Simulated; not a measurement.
# Ionisation potential and electron affinity of MoSSe/WS2 (heterobilayer)

Aim: where the band edges of MoSSe/WS2 (heterobilayer) lie below the vacuum, level by level.

Program: an electronic-structure code. Level of theory: density functionals and G0W0, plane waves, PAW, Coulomb interaction cut off across the vacuum. Results are calculated unless marked as measured.

This is a report of a sequence of runs, with most program output left out.

## Step 1: The starting structure

The cell holds 6 atoms: 1 Mo, 3 S, 1 Se and 1 W. Cell: a = 3.155 Å, b = 3.155 Å, c = 41.700 Å, α = 90.0°, β = 90.0°, γ = 120.0°. It derives from Mo1S1Se1. Regions: layer 1 (MoSSe), 3 atoms (1 Mo, 1 S and 1 Se); layer 2 (WS2), 3 atoms (1 W and 2 S). Vacuum lies along c.

The structure was relaxed with LDA. The runs that relaxed it are not among those shown. Spin-orbit coupling is left out unless a step names it. The Coulomb interaction is cut off across the vacuum.

## Step 2: LDA, 9×9×1 mesh

Levels along a band path, at the cheap level, show where the edges lie and whether the meshes to come will hold them.

This step: DFT, LDA, plane waves, PAW; PAW set soft_1.

input.yaml reads:

```yaml
crystal:
  lattice:
    - [3.1550065893, 0.0, 0.0]
    - [-1.5775032947, 2.7323158554, 0.0]
    - [0.0, 0.0, 41.7]
  atoms:
    - { symbol: Mo, position: [0.3333333333, 0.6666666667, 0.4301214285] }
    - { symbol: S, position: [0.6666666667, 0.3333333333, 0.4668163373] }
    - { symbol: Se, position: [0.6666666667, 0.3333333333, 0.3893680195] }
    - { symbol: W, position: [0.0, 0.0, 0.5734614976] }
    - { symbol: S, position: [0.3333333333, 0.6666666667, 0.6106319805] }
    - { symbol: S, position: [0.3333333333, 0.6666666667, 0.5362741724] }
  periodic: [true, true, false]
kpoints:
  mp_grid: { grid: [9, 9, 1] }
  band_path:
    path:
      - [0, 0, 0]
      - [0.5, 0, 0]
      - [0.3333333333333, 0.3333333333333, 0]
      - [0, 0, 0]
    npoints: 10
hamiltonian:
  xc: lda
  pseudopotentials: { kind: paw, paw: { folder: soft_1 }, xc_functional: pbe }
scf:
  occupations: { method: fermi_dirac, width: 0.02 }
  n_extra_bands: 6
output:
  eigenvalues: true
  forces: true
  stress: true
  write_density: true
  write_potential: true
  elf: true
  volumetric_format: npy
```

Started as:

```bash
$ dft run input.yaml --threads 2 --pin off --max-ram 92160MiB --backend cuda --events-out ev --progress --plain --runs-dir out --devices 1 --max-vram 13GiB
```

Elapsed: 7.7 s, on 1 × NVIDIA H100 80GB HBM3 (shared by 6 runs) with 2 threads of AMD EPYC 7R13 (Zen 3), shared host; peak memory 1.1 GiB; 10 s of CPU time.

Numbers from this step:

```yaml
filled_bands: 31
gap: 0.8764 eV
valence_top_at: Γ
conduction_bottom_at: k = (0.167, 0.167, 0.000)
least_direct_gap: 1.578 eV
cell_height: 41.7 Å
thickness_between_outer_atoms: 9.227 Å
ionisation_potential_top_face: 5.463 eV
electron_affinity_top_face: 4.587 eV
```

The gap is indirect, with the least direct gap 0.70 eV higher.

The planar mean of the electrostatic potential energy oscillates, so the rows of the table below give means over windows of 2.03 Å about each position, cut where the curve ends. Its maxima inside the range that stand out by 2 % of the span (Å: eV): -2.0: -12.5, 0.0: -0.687, 2.2: -12.5, 3.9: -12.6. Its minima: -2.9: -23.8, -1.4: -14.5, 1.6: -14.5, 3.0: -20.4, 4.5: -14.5.

The planar mean of the electrostatic potential energy by height above the sheet's middle; means over each step:

| height above the sheet's middle (Å) | planar mean of the electrostatic potential energy (eV) |
| --- | --- |
| -10.57 | -0.390 |
| -8.54 | -0.392 |
| -6.51 | -1.11 |
| -4.48 | -10.2 |
| -2.45 | -17.7 |
| -0.42 | -5.34 |
| 1.61 | -12.0 |
| 3.64 | -16.4 |
| 5.67 | -4.20 |
| 7.70 | 0.378 |
| 9.73 | 0.390 |

## Step 3: HSE06, 9×9×1 mesh

HSE06 mixes in a quarter of exact exchange at short range. Exchange couples all pairs of k points, which makes a full band path dear, so levels are read on the mesh and at chosen points.

This step: DFT, HSE06, plane waves, PAW; PAW set soft_1.

Changes to input.yaml since step 2:

```diff
@@ -17,12 +17,12 @@
     path:
-      - [0, 0, 0]
-      - [0.5, 0, 0]
-      - [0.3333333333333, 0.3333333333333, 0]
-      - [0, 0, 0]
-    npoints: 10
+      - [0.0, 0.0, 0.0]
+      - [0.5, 0.0, 0.0]
+      - [0.3333333333, 0.3333333333, 0.0]
+      - [0.1666666667, 0.1666666667, 0.0]
+    npoints: 1
 hamiltonian:
-  xc: lda
-  pseudopotentials: { kind: paw, paw: { folder: soft_1 }, xc_functional: pbe }
+  xc: hse06
+  pseudopotentials: { kind: paw, paw: { folder: soft_1 } }
 scf:
-  occupations: { method: fermi_dirac, width: 0.02 }
+  occupations: { method: fixed }
   n_extra_bands: 6
@@ -30,4 +30,2 @@
   eigenvalues: true
-  forces: true
-  stress: true
   write_density: true
```

Run time: 64 s. Hardware: 1 × NVIDIA H100 80GB HBM3 (shared by 6 runs) with 2 threads; peak memory 2.1 GiB.

Numbers from this step:

- gap: 1.459 eV
- valence top at: Γ
- conduction bottom at: k = (0.167, 0.167, 0.000)
- least direct gap: 2.037 eV
- cell height: 41.7 Å
- thickness between outer atoms: 9.227 Å
- ionisation potential (top face): 5.647 eV
- electron affinity (top face): 4.187 eV
- exact-exchange fraction: 0.25

The gap stands +0.58 eV against LDA.

## Step 4: G0W0@LDA, 245 bands, 9×9×1 mesh

G0W0 replaces the xc potential by the self-energy, built once from these orbitals. Only a window of levels is corrected, while the sums run over the empty bands that the input names. This step takes PAW set soft_1 files.

This step: G0W0 on LDA, plane waves, PAW; PAW set soft_1.

input.yaml reads:

```yaml
crystal:
  lattice:
    - [3.1550065893, 0.0, 0.0]
    - [-1.5775032947, 2.7323158554, 0.0]
    - [0.0, 0.0, 41.7]
  atoms:
    - { symbol: Mo, position: [0.3333333333, 0.6666666667, 0.4301214285] }
    - { symbol: S, position: [0.6666666667, 0.3333333333, 0.4668163373] }
    - { symbol: Se, position: [0.6666666667, 0.3333333333, 0.3893680195] }
    - { symbol: W, position: [0.0, 0.0, 0.5734614976] }
    - { symbol: S, position: [0.3333333333, 0.6666666667, 0.6106319805] }
    - { symbol: S, position: [0.3333333333, 0.6666666667, 0.5362741724] }
  periodic: [true, true, false]
kpoints:
  mp_grid: { grid: [9, 9, 1] }
hamiltonian:
  xc: lda
  pseudopotentials: { kind: paw, paw: { folder: soft_1 }, xc_functional: pbe }
scf:
  occupations: { method: fixed }
gw:
  n_empty_bands: 214
  ecut_chi: 41
  qp_bands: [v2, c2]
  qp_kpoints: band_edges
  screening: { model: contour_deformation }
```

Wall time 53 s (1 × NVIDIA H100 80GB HBM3 (shared by 6 runs) with 2 threads); peak memory 1.7 GiB; 73 s of CPU time.

This step gave:

```yaml
bands_summed: 245
plane_waves_in_the_screening_matrix: 229
g0w0_gap_on_the_mesh: 1.524 eV
k_of_the_valence_top: 0, 0, 0
k_of_the_conduction_bottom: 0.1111, 0.2222, 0
starting_gap_on_the_mesh: 0.9476 eV
least_direct_g0w0_gap_on_the_computed_points: 2.335 eV
```

The gap on the mesh goes from 0.95 eV to 1.52 eV, a correction of +0.58 eV. Between the two edge states, bare exchange in place of the xc potential would open the gap by 4.96 eV, and correlation takes back 4.39 eV. The start differs from the 0.88 eV found before because this mesh misses an edge.

## Step 5: G0W0@LDA, 561 bands, 9×9×1 mesh

Bands and screening cutoff are moved together, since each hides the error of the other.

Changes to input.yaml since step 4:

```diff
@@ -20,5 +20,6 @@
   occupations: { method: fixed }
+  convergence: { dr2_threshold: 1.0e-10 }
 gw:
-  n_empty_bands: 214
-  ecut_chi: 41
+  n_empty_bands: 530
+  ecut_chi: 75.0
   qp_bands: [v2, c2]
```

Run time: 1.8 min. Hardware: 1 × NVIDIA H100 80GB HBM3 (shared by 6 runs) with 2 threads; peak memory 2.8 GiB.

Numbers from this step:

* bands summed: 561
* plane waves in the screening matrix: 515
* G0W0 gap on the mesh: 1.572 eV
* k of the valence top: 0, 0, 0
* k of the conduction bottom: 0.1111, 0.2222, 0
* starting gap on the mesh: 0.9476 eV
* least direct G0W0 gap on the computed points: 2.304 eV

Against the run with 9×9×1 mesh, 214 empty bands, screening to 41 eV, PAW set soft_1 files, the gap moves by +0.05 eV.

## Step 6: Edges on one scale

Energies in eV below the vacuum level of the top face. Times are wall times on 1 × NVIDIA H100 80GB HBM3 (shared by 6 runs) with 2 threads of AMD EPYC 7R13 (Zen 3), shared host, good to a factor of about two.

| level | mesh | ionisation potential | electron affinity | difference | time |
| --- | --- | --- | --- | --- | --- |
| LDA | 9×9×1 | 5.46 | 4.59 | 0.88 | 7.7 s |
| HSE06 | 9×9×1 | 5.65 | 4.19 | 1.46 | 64 s |
| G0W0@LDA, 245 bands | 9×9×1 | 4.98 | 3.45 | 1.52 | 53 s |
| G0W0@LDA, 561 bands | 9×9×1 | 5.33 | 3.75 | 1.57 | 1.8 min |

## Step 7: What came out

| Item | Value |
| --- | --- |
| LDA | IP 5.46 eV, EA 4.59 eV |
| HSE06 | IP 5.65 eV, EA 4.19 eV |
| G0W0@LDA, 561 bands (short of the band limit) | IP 5.33 eV, EA 3.75 eV |
| estimated G0W0 limit | IP 5.59 eV, EA 3.98 eV |
| known limits | not at the basis limit; coarse mesh for a sheet; no spin-orbit coupling |

In words: From 245 to 561 bands the ionisation potential grows by +0.35 eV while the gap changes by +0.05 eV. A line in one over the bands estimates limits of 5.59 eV and 3.98 eV. The sheet has a dipole: the vacuum levels of its two faces differ (by 0.78 eV in one of the runs), so the bottom face's values shift. The 9×9×1 mesh misses a band edge: over a band path and the mesh of a run apart the LDA gap is 0.88 eV, so the G0W0 gap over the zone may lie about 0.07 eV below its value on the mesh. Absolute G0W0 levels, the valence edge above all, usually converge more slowly with bands than the gap, and all values hold for this one mesh. The mesh in the plane is coarse for a sheet; gap and any exciton binding can still move on denser ones. The many-body steps are scalar-relativistic: spin-orbit coupling is not in them.

[Paths, hosts, dates, memory and timing lines, banners, echoed tables and standing remarks are left out of the program output.]

[Logs are printed without paths, hosts, clocks, repeated set-up lines and the standing remarks that a program may print on its own settings, such as how far it seeks lower states.]

[Runs of the session that timed out or met a known fault of the program may be left out.]

[Cells called generated may have been cut or substituted from an entry of the Crystallography Open Database or the Materials Project.]

[Hosts, paths, dates, database ids (printed as entryN), source tags and the programs' standing remarks are cut or masked in the printed files.]
